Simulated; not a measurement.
# Stack of Sc2CS2 MXene under Zr2N(OH)2 MXene, unshifted in a perpendicular field, part 2 of 4

What dipole does a perpendicular field induce in the stack of Sc2CS2 MXene under Zr2N(OH)2 MXene, unshifted? A positive field points along +c.

Plane-wave DFT, PBE-D4, built-in PAW.

So far. Step 2 (Relaxation): The lattice constant a goes from 3.222 to 3.340 Å.

## 3. Single point, field 0, start network

A sawtooth potential applies the field, turning back in the middle of the vacuum. With the dipole correction the typed value is the field outside the slab. The induced dipole is small, so the SCF threshold is tight.

The cell differs from the one that the last finished run ended in (c 62.551 → 32.157 Å).

The input, input.yaml:

```yaml
crystal:
  lattice:
    - [3.3395274664, 0.0, 0.0]
    - [-1.6697637332, 2.8921156226, 0.0]
    - [0.0, 0.0, 32.157276459]
  atoms:
    - { symbol: S, position: [0.3333333333, 0.6666666667, 0.2798744481] }
    - { symbol: Sc, position: [0.6666666667, 0.3333333333, 0.3305625007] }
    - { symbol: C, position: [0.0, 0.0, 0.3725551945] }
    - { symbol: Sc, position: [0.3333333333, 0.6666666667, 0.413297629] }
    - { symbol: S, position: [0.6666666667, 0.3333333333, 0.4642060281] }
    - { symbol: H, position: [0.3333333333, 0.6666666667, 0.5087719954] }
    - { symbol: O, position: [0.3333333333, 0.6666666667, 0.5400450543] }
    - { symbol: Zr, position: [0.6666666667, 0.3333333333, 0.574984852] }
    - { symbol: "N", position: [0.0, 0.0, 0.6123331982] }
    - { symbol: Zr, position: [0.3333333333, 0.6666666667, 0.6489434358] }
    - { symbol: O, position: [0.6666666667, 0.3333333333, 0.689840445] }
    - { symbol: H, position: [0.6666666667, 0.3333333333, 0.7201255519] }
kpoints:
  mp_grid: { grid: [18, 18, 1] }
  band_path:
    path: [[0, 0, 0], [0.5, 0, 0], [0.33333333, 0.33333333, 0], [0, 0, 0]]
    npoints: 16
hamiltonian:
  xc: pbe
  dispersion: d4
scf:
  occupations: { method: fermi_dirac, width: 0.05 }
  convergence: { dr2_threshold: 1.0e-10 }
efield:
  axis: 3
  dipole_correction: true
  ramp_position: 0.97
  ramp_width: 0.06
  amplitude: 0
output:
  dos: { projected: true, e_range: [-6, 5] }
  bader: true
  write_potential: true
  write_density: true
  volumetric_format: npy
  elf: true
```

On the command line:

```bash
$ dft run input.yaml --threads 4 --pin off --max-ram 12288MiB --backend cpu --events-out ev --progress --plain --runs-dir out
```

Numbers of over 12 decimals in the logs are rounded to 6 here.

The log of the run:

```text
[...]
Crystal: 12 atoms, lattice volume = 310.585 Å³
Basis set: ecut = 420 eV, 6155 PW (Γ)
Bands: 53, of which v1, the nominal top of the filled ones, is band 41 counted from 1 (40 counted from 0)
Symmetry: 6 space group operations
[...]
k-points: 37 of 324 (time reversal used)
[...]
SCF iter   1: F=—  HF=-16258.505498 eV  |F-HF|=—  |Δ(HF+E_count)|=         —  Δρ=8.27e-3  dr2=1.05e1  ethr=1.77e-3  p=0.285 e·Å  D=1.66e-1 V/Å  ΔV_dip=-5.33 eV  dr2_dipole=4.38e0  V_vac-E_F(+/−)=1.57/6.91 eV  ⟨swp⟩=9.3  Hψ=9546  notcnv=0  defer=40
efield: sawtooth ramp at fractional position 0.9700 (set: `efield.ramp_position`, or a place that a band, a saddle search or an elastic batch's reference lends), width 0.0600; the density the first Hamiltonian is built on has a dipole p = 0.285 e·Å; the dipole correction subtracts the counter field D = 1.66e-1 V/Å, which shifts the + side's vacuum level by -5.33 eV against the − side's; the planar-averaged density in the ramp window peaks in size at 2.6e-5 e/Å³
[...]
SCF iter   2: F=—  HF=-16258.371957 eV  |F-HF|=—  |Δ(HF+E_count)|=   1.34e-1  Δρ=2.89e-3  dr2=4.24e-1  ethr=1.77e-3  p=0.268 e·Å  D=1.56e-1 V/Å  ΔV_dip=-5.03 eV  dr2_dipole=2.38e-1  V_vac-E_F(+/−)=1.80/6.83 eV  ⟨swp⟩=2.2  Hψ=2526  notcnv=0  defer=151
[...]
SCF iter  14: F=-16258.362008 eV  HF=-16258.362008 eV  |F-HF|=4.91e-11  |Δ(HF+E_count)|=  1.64e-10  Δρ=3.94e-8  dr2=1.49e-11  ethr=1.00e-12  p=0.243 e·Å  D=1.42e-1 V/Å  ΔV_dip=-4.56 eV  dr2_dipole=5.68e-13  V_vac-E_F(+/−)=2.29/6.84 eV  ⟨swp⟩=2.2  Hψ=3550  notcnv=0
SCF 1 converged in 14 iterations: F = -16258.362008 eV  dr2 = 1.49e-11
[...]
NSCF: frozen V_eff on 49 k-points
efield: sawtooth ramp at fractional position 0.9700 (kept from the solve that this one continues, or follows in the run), width 0.0600; the density the first Hamiltonian is built on has a dipole p = 0.243 e·Å; the dipole correction subtracts the counter field D = 1.42e-1 V/Å, which shifts the + side's vacuum level by -4.56 eV against the − side's; the planar-averaged density in the ramp window peaks in size at 3.1e-6 e/Å³
[...]
SCF converged after 14 iterations
Free energy (F): -16258.362008 eV
[...]
Internal energy: -16258.320381 eV  (E = F + TS)
E sigma→0 (E₀):  -16258.341195 eV
Entropy (-TS):   -0.041627 eV (-3.469 meV/atom)
Fermi energy:    3.004422 eV
Dipole field:    D = 0.141702 V/Å  (p = 0.243217 e·Å, saw-weighted, corrected)
Work function:   Φ+ = 2.2878 eV   Φ− = 6.8446 eV
Levels:          The Fermi level and band energies are counted from a zero that moves with the ramp; work functions are not
[...]
--- Band table (eV; the first three rows and the last of 37) ---
  k-point 0: bands = [... 37 lower, 2.7788, 2.9199, 3.1552, 3.1552, 3.3722, 4.3582, 4.3789, 4.3789, ... 8 higher]
  k-point 1: bands = [... 37 lower, 2.7817, 2.8507, 3.1331, 3.1789, 3.4024, 4.1054, 4.2760, 4.4853, ... 8 higher]
  k-point 2: bands = [... 37 lower, 2.9664, 2.9997, 3.0778, 3.1466, 3.4535, 3.5122, 4.0383, 4.7338, ... 8 higher]
  k-point 36: bands = [... 37 lower, 1.6195, 1.9113, 2.3112, 3.1494, 3.3995, 3.5111, 5.7058, 5.8369, ... 8 higher]
--- Bader charges: 12 sites ---
  site symbol  charge [e]  shift [e]
     0      S     -0.7916     0.0003
     1     Sc      1.6649     0.0006
     2      C     -1.7873     0.0006
     3     Sc      1.6714     0.0006
     4      S     -1.0443     0.0003
     5      H      0.6084     0.0019
     6      O     -1.3537     0.0022
     7     Zr      1.9922     0.0008
     8      N     -1.9421     0.0011
     9     Zr      1.8278     0.0009
    10      O     -1.3407     0.0021
    11      H      0.4951     0.0017
  estimated error of the sums over rays = 7.0e-4 e
```

Wall time 70 s (4 threads of Arm Neoverse V1, shared host); peak memory 1.2 GiB.

Numbers from this step:

```
energy at zero smearing        : -16258.3412 eV
work function, upper face      : 2.288 eV
work function, lower face      : 6.845 eV
dipole along the normal        : 0.2432 e·Å
step between the vacuum levels : -4.557 eV
```

Running mean over a fixed 2.5 Å (it still follows the layers) of the planar mean; the ramp of the sawtooth is left out. Table of electron's electrostatic potential energy less the Fermi level by z:

z (Å), electron's electrostatic potential energy less the Fermi level (eV) and a bar from the least value:
```
        4        6.8 ##############################
        5        6.8 ##############################
        6        6.8 ##############################
        7        6.3 #############################
        8        2.2 #######################
        9       -2.2 ################
       10       -6.4 ##########
       11       -6.3 ##########
       12       -6.0 ##########
       13       -6.4 #########
       14       -6.5 #########
       15       -2.9 ###############
       16       -1.6 #################
       17       -4.3 #############
       18      -10.5 ###
       19      -12.3 
       20      -12.5 
       21      -11.5 ##
       22       -7.7 #######
       23       -2.1 ################
       24        0.7 ####################
       25        1.8 ######################
       26        2.1 #######################
       27        2.2 #######################
       28        2.3 #######################
```

The density of states has structure finer than the step of the table below, so its rows give means over 0.25 eV, whole bins alone (the curve runs from -6 to 1.99 eV). Peaks (eV: height): -5.720: 20.7, -5.310: 17.3, -4.810: 20.4, -4.700: 16.2, -1.290: 11.6, -0.790: 11.7, -0.510: 10.1.

Density of states against energy, zero at the Fermi level; means over each step:

energy (eV), density of states (states/eV a cell) and a bar:
```
    -5.75        8.0 #########################
    -5.50        2.0 #####
    -5.25        7.1 ######################
    -5.00        3.6 ##########
    -4.75        8.8 ############################
    -4.50        2.2 #####
    -4.25        0.6 
    -4.00        0.6 
    -3.75        1.1 ##
    -3.50        2.5 #######
    -3.25        3.1 ########
    -3.00        3.5 ##########
    -2.75        2.5 ######
    -2.50        6.5 ####################
    -2.25        4.0 ###########
    -2.00        5.1 ###############
    -1.75        4.7 ##############
    -1.50        3.7 ##########
    -1.25        6.9 #####################
    -1.00        8.0 #########################
    -0.75        9.6 ##############################
    -0.50        7.3 #######################
    -0.25        5.0 ###############
     0.00        4.9 ##############
     0.25        4.3 #############
     0.50        3.0 ########
     0.75        2.2 #####
     1.00        2.3 ######
     1.25        2.3 ######
     1.50        2.7 #######
     1.75        3.7 ##########
```

Projected DOS per atom over height of the atomic layer and energy from the Fermi level. Layers: S Sc C Sc S H O Zr N Zr O H from below.

Ten even steps from '0' (0.00 states/eV) to '9' (3.35 states/eV), each cell a mean:
```
000100041400
000000010200
000000010200
000000010200
101000010200
302010010200
414120010100
537340010100
424240010100
311020010100
301140010100
311030000000
312150000000
310030000000
200030000000
000020000000
000000000000
000000001000
000000519210
000000117110
000000015110
000000721040
```
Columns: height of the atomic layer (Å) from 9 to 23.2 (not evenly spaced); rows upwards: energy from the Fermi level (eV) from -5.96 to 1.96.

Electronic bands along the path, in eV, zero at the Fermi level:

| point | band 37 | band 38 | band 39 | band 40 | band 41 | band 42 | band 43 | band 44 |
| --- | --- | --- | --- | --- | --- | --- | --- | --- |
| Γ | -0.29 | -0.23 | -0.08 | 0.15 | 0.15 | 0.37 | 1.35 | 1.37 |
| halfway | -0.85 | -0.76 | -0.25 | -0.10 | 0.47 | 0.59 | 0.87 | 0.98 |
| M | -1.29 | -1.08 | -0.57 | -0.51 | 0.30 | 1.26 | 1.89 | 2.05 |
| halfway | -1.41 | -1.31 | -1.01 | -0.87 | -0.60 | 1.37 | 1.48 | 2.17 |
| K | -1.63 | -1.39 | -1.09 | -0.69 | 0.14 | 0.40 | 0.51 | 2.70 |
| halfway | -0.96 | -0.86 | -0.58 | -0.49 | -0.30 | -0.08 | 1.10 | 1.88 |
| Γ | -0.29 | -0.23 | -0.08 | 0.15 | 0.15 | 0.37 | 1.35 | 1.37 |

Electrostatic potential energy in the ca plane at fractional y = 0.333, with atoms of Sc and S and Zr and O and H within 0.2 Å of it. With pseudopotentials it is smooth inside the atoms' cores, unlike the true potential.

Ten even steps from '0' (-34 eV) to '9' (8 eV), each cell a mean:
```
99999999999999999999887545789988887656899987
99999999999999999999975100478999885101689986
99999999999999999999873000268999982020389975
99999999999999999999973000378999983010489985
99999999999999999999986312589988886323799987
99999999999999999998888767889887788878999988
99999999999999999987788888888876678999999998
99999999999999999987788889988876678999999998
99999999999999999998888878888887788889999998
```
Columns run along c (16.0 Å, from fractional 0.06 to 0.55 of the cell; values clipped at the 3rd and 97th percentile), rows up along a (3.3 Å). Atoms in or near the plane, at fractional coordinates: Sc at (0.33, 0.67), S at (0.46, 0.67).

Valence density in the ca plane at fractional y = 0.333, with atoms of Sc and S and Zr and O and H within 0.2 Å of it. It is the smooth field of the valence electrons, not physical close to the nuclei.

Ten steps, logarithmic in the rise over the least value, from '0' (0.0 e/Å³) to '9' (6.5 e/Å³), each cell a mean:
```
55432112356654333334554210000000000000000000
66653112478875322235887531000000000000000000
54653212588886322247998752000000000000000000
55653212588885322236998642000000000000000000
65542112467764332234675421000000000000000000
44432122344443333333332110000000000000000000
22211123332334444543211000000000000000000000
22211123332234444543211000000000000000000000
33321123333334444433221100000000000000000000
```
Columns run along c (16.0 Å, from fractional 0.46 to 0.95 of the cell), rows up along a (3.3 Å). Atoms in or near the plane, at fractional coordinates: S at (0.46, 0.67), Zr at (0.57, 0.67), O at (0.69, 0.67), H at (0.72, 0.67).

ELF in the ca plane at fractional y = 0.333, with atoms of Sc and S and Zr and O and H within 0.2 Å of it. It is the smooth field of the valence electrons, not physical close to the nuclei.

Values, 5 rows by 16 columns, each cell a mean:
```
0.41 0.36 0.30 0.14 0.71 0.78 0.43 0.11 0.58 0.39 0.24 0.23 0.74 0.54 0.12 0.17
0.48 0.48 0.13 0.26 0.70 0.41 0.64 0.18 0.55 0.56 0.27 0.38 0.61 0.93 0.30 0.14
0.43 0.38 0.28 0.15 0.71 0.78 0.44 0.12 0.59 0.40 0.24 0.24 0.74 0.57 0.13 0.17
0.27 0.35 0.55 0.14 0.25 0.43 0.11 0.40 0.19 0.36 0.28 0.24 0.19 0.07 0.03 0.22
0.28 0.37 0.55 0.14 0.23 0.40 0.10 0.41 0.18 0.37 0.29 0.23 0.16 0.06 0.03 0.22
```
Columns run along c (16.0 Å, from fractional 0.31 to 0.81 of the cell), rows up along a (3.3 Å). Atoms in or near the plane, at fractional coordinates: Sc at (0.33, 0.67), S at (0.46, 0.67), Zr at (0.57, 0.67), O at (0.69, 0.67), H at (0.72, 0.67).

The work function of the upper face is 2.29 eV.

## 4. Atoms held, field 0.1 V/Å

input.yaml: that of step 3 with these lines changed.

```diff
@@ -32,8 +32,6 @@
   dipole_correction: true
-  ramp_position: 0.97
-  ramp_width: 0.06
-  amplitude: 0
+  ramp_position: 0.9381
+  ramp_width: 0.1008
+  amplitude: 0.1
 output:
-  dos: { projected: true, e_range: [-6, 5] }
-  bader: true
   write_potential: true
@@ -41,2 +39 @@
   volumetric_format: npy
-  elf: true
```

The log of the run:

```text
[...]
Crystal: 12 atoms, lattice volume = 310.585 Å³
Basis set: ecut = 420 eV, 6155 PW (Γ)
Bands: 53, of which v1, the nominal top of the filled ones, is band 41 counted from 1 (40 counted from 0)
Symmetry: 6 space group operations
[...]
k-points: 37 of 324 (time reversal used)
[...]
k-point 0: bands = [... 37 lower, 2.8028, 2.9266, 3.1634, 3.1634, 3.3796, 4.3680, 4.3872, 4.3872, ... 8 higher]
  k-point 1: bands = [... 37 lower, 2.7896, 2.8773, 3.1412, 3.1857, 3.4093, 4.1137, 4.2843, 4.4949, ... 8 higher]
  k-point 2: bands = [... 37 lower, 2.9742, 3.0260, 3.0858, 3.1531, 3.4601, 3.5200, 4.0466, 4.7425, ... 8 higher]
  k-point 36: bands = [... 37 lower, 1.6273, 1.9127, 2.3206, 3.1565, 3.4069, 3.5176, 5.7121, 5.8435, ... 8 higher]
[key lines of the parts left out:]
SCF converged after 28 iterations
Free energy (F): -16258.391152 eV
Fermi energy:    3.013443 eV
Dipole field:    D = 0.197855 V/Å  (p = 0.339598 e·Å, saw-weighted, corrected)
```

Wall time 73 s (4 threads); peak memory 1.1 GiB.

The dipole is 0.340 e·Å, 0.0964 e·Å from its value without field.

## 5. Single point, field -0.1 V/Å

input.yaml: that of step 4 with these lines changed.

```diff
@@ -34,3 +34,3 @@
   ramp_width: 0.1008
-  amplitude: 0.1
+  amplitude: -0.1
 output:
```

The log of the run:

```text
[...]
Crystal: 12 atoms, lattice volume = 310.585 Å³
Basis set: ecut = 420 eV, 6155 PW (Γ)
Bands: 53, of which v1, the nominal top of the filled ones, is band 41 counted from 1 (40 counted from 0)
Symmetry: 6 space group operations
[...]
k-points: 37 of 324 (time reversal used)
[...]
k-point 0: bands = [... 37 lower, 2.6467, 2.8062, 3.0395, 3.0395, 3.2570, 4.2390, 4.2630, 4.2630, ... 8 higher]
  k-point 1: bands = [... 37 lower, 2.6661, 2.7168, 3.0173, 3.0646, 3.2877, 3.9896, 4.1601, 4.3659, ... 8 higher]
  k-point 2: bands = [... 37 lower, 2.8508, 2.8659, 2.9621, 3.0325, 3.3391, 3.3969, 3.9225, 4.6148, ... 8 higher]
  k-point 36: bands = [... 37 lower, 1.5041, 1.8024, 2.1943, 3.0346, 3.2843, 3.3967, 5.5918, 5.7224, ... 8 higher]
[key lines of the parts left out:]
SCF converged after 35 iterations
Free energy (F): -16258.342522 eV
Fermi energy:    2.887837 eV
Dipole field:    D = 0.085120 V/Å  (p = 0.146100 e·Å, saw-weighted, corrected)
```

Wall time 79 s (4 threads); peak memory 1.1 GiB.

The dipole is 0.146 e·Å, -0.0971 e·Å from its value without field.

## 6. Atoms held, field 0.2 V/Å

input.yaml: that of step 5 with these lines changed.

```diff
@@ -34,3 +34,3 @@
   ramp_width: 0.1008
-  amplitude: -0.1
+  amplitude: 0.2
 output:
```

The log of the run:

```text
[...]
Crystal: 12 atoms, lattice volume = 310.585 Å³
Basis set: ecut = 420 eV, 6155 PW (Γ)
Bands: 53, of which v1, the nominal top of the filled ones, is band 41 counted from 1 (40 counted from 0)
Symmetry: 6 space group operations
[...]
k-points: 37 of 324 (time reversal used)
[...]
k-point 0: bands = [... 37 lower, 2.8754, 2.9835, 3.2208, 3.2208, 3.4362, 4.4259, 4.4447, 4.4447, ... 8 higher]
  k-point 1: bands = [... 37 lower, 2.8466, 2.9536, 3.1986, 3.2417, 3.4653, 4.1711, 4.3418, 4.5525, ... 8 higher]
  k-point 2: bands = [... 37 lower, 3.0313, 3.1019, 3.1431, 3.2092, 3.5157, 3.5770, 4.1041, 4.7992, ... 8 higher]
  k-point 36: bands = [... 37 lower, 1.6844, 1.9633, 2.3792, 3.2127, 3.4635, 3.5731, 5.7675, 5.8993, ... 8 higher]
[key lines of the parts left out:]
SCF converged after 24 iterations
Free energy (F): -16258.429894 eV
Fermi energy:    3.071727 eV
Dipole field:    D = 0.253506 V/Å  (p = 0.435117 e·Å, saw-weighted, corrected)
```

Run time: 65 s. Hardware: 4 threads; peak memory 1.1 GiB.

The dipole is 0.435 e·Å, 0.192 e·Å from its value without field.

## 7. Atoms held, field -0.2 V/Å

input.yaml: that of step 6 with these lines changed.

```diff
@@ -34,3 +34,3 @@
   ramp_width: 0.1008
-  amplitude: 0.2
+  amplitude: -0.2
 output:
```

The log of the run:

```text
[...]
Crystal: 12 atoms, lattice volume = 310.585 Å³
Basis set: ecut = 420 eV, 6155 PW (Γ)
Bands: 53, of which v1, the nominal top of the filled ones, is band 41 counted from 1 (40 counted from 0)
Symmetry: 6 space group operations
[...]
k-points: 37 of 324 (time reversal used)
[...]
k-point 0: bands = [... 37 lower, 2.5630, 2.7418, 2.9725, 2.9725, 3.1902, 4.1612, 4.1959, 4.1959, ... 8 higher]
  k-point 1: bands = [... 37 lower, 2.5992, 2.6320, 2.9504, 2.9990, 3.2216, 3.9224, 4.0930, 4.2836, ... 8 higher]
  k-point 2: bands = [... 37 lower, 2.7812, 2.7839, 2.8952, 2.9672, 3.2733, 3.3303, 3.8555, 4.5181, ... 8 higher]
  k-point 36: bands = [... 37 lower, 1.4375, 1.7423, 2.1261, 2.9684, 3.2177, 3.3308, 5.5263, 5.6563, ... 8 higher]
[key lines of the parts left out:]
SCF converged after 39 iterations
Free energy (F): -16258.332817 eV
Fermi energy:    2.820027 eV
Dipole field:    D = 0.027853 V/Å  (p = 0.047806 e·Å, saw-weighted, corrected)
```

Run time: 86 s. Hardware: 4 threads; peak memory 1.1 GiB; 5.7 min of CPU time.

The dipole is 0.0478 e·Å, -0.195 e·Å from its value without field.

## 8. Atoms held, field 0.35 V/Å

input.yaml: that of step 7 with these lines changed.

```diff
@@ -32,6 +32,8 @@
   dipole_correction: true
-  ramp_position: 0.9381
-  ramp_width: 0.1008
-  amplitude: -0.2
+  ramp_position: 0.9199
+  ramp_width: 0.1372
+  amplitude: 0.35
 output:
+  dos: { projected: true, e_range: [-6, 5] }
+  bader: true
   write_potential: true
@@ -39 +41,2 @@
   volumetric_format: npy
+  elf: true
```

The log of the run:

```text
[...]
Crystal: 12 atoms, lattice volume = 310.585 Å³
Basis set: ecut = 420 eV, 6155 PW (Γ)
Bands: 53, of which v1, the nominal top of the filled ones, is band 41 counted from 1 (40 counted from 0)
Symmetry: 6 space group operations
[...]
k-points: 37 of 324 (time reversal used)
[...]
0      S     -0.8098     0.0003
     1     Sc      1.6659     0.0006
     2      C     -1.7890     0.0006
     3     Sc      1.6714     0.0006
     4      S     -1.0443     0.0003
     5      H      0.6085     0.0019
     6      O     -1.3537     0.0022
     7     Zr      1.9925     0.0008
     8      N     -1.9418     0.0011
     9     Zr      1.8218     0.0009
    10      O     -1.3352     0.0020
    11      H      0.5137     0.0016
  estimated error of the sums over rays = 7.4e-4 e
[key lines of the parts left out:]
SCF converged after 22 iterations
Free energy (F): -16258.505817 eV
Fermi energy:    3.153092 eV
Dipole field:    D = 0.336110 V/Å  (p = 0.576900 e·Å, saw-weighted, corrected)
```

Wall time 92 s (4 threads); peak memory 1.2 GiB.

The dipole is 0.577 e·Å, 0.334 e·Å from its value without field.

(Part 2 of 4 ends here.)

[Logs are printed without paths, hosts, clocks, repeated set-up lines and the standing remarks that a program may print on its own settings, such as how far it seeks lower states.]

[Hosts, paths, dates, database ids (printed as entryN), source tags and the programs' standing remarks are cut or masked in the printed files.]

[Maps of the electrostatic potential energy from the program leave out the sawtooth potential of an applied field or a dipole correction, so their vacuum need not be flat; planar profiles and work functions include it.]

[The density of states shown here was stored with 400 of the rows of the run's finer table, so its peaks can read low, often by over a quarter, or be missed, and its means over a window can be off by a tenth or more.]
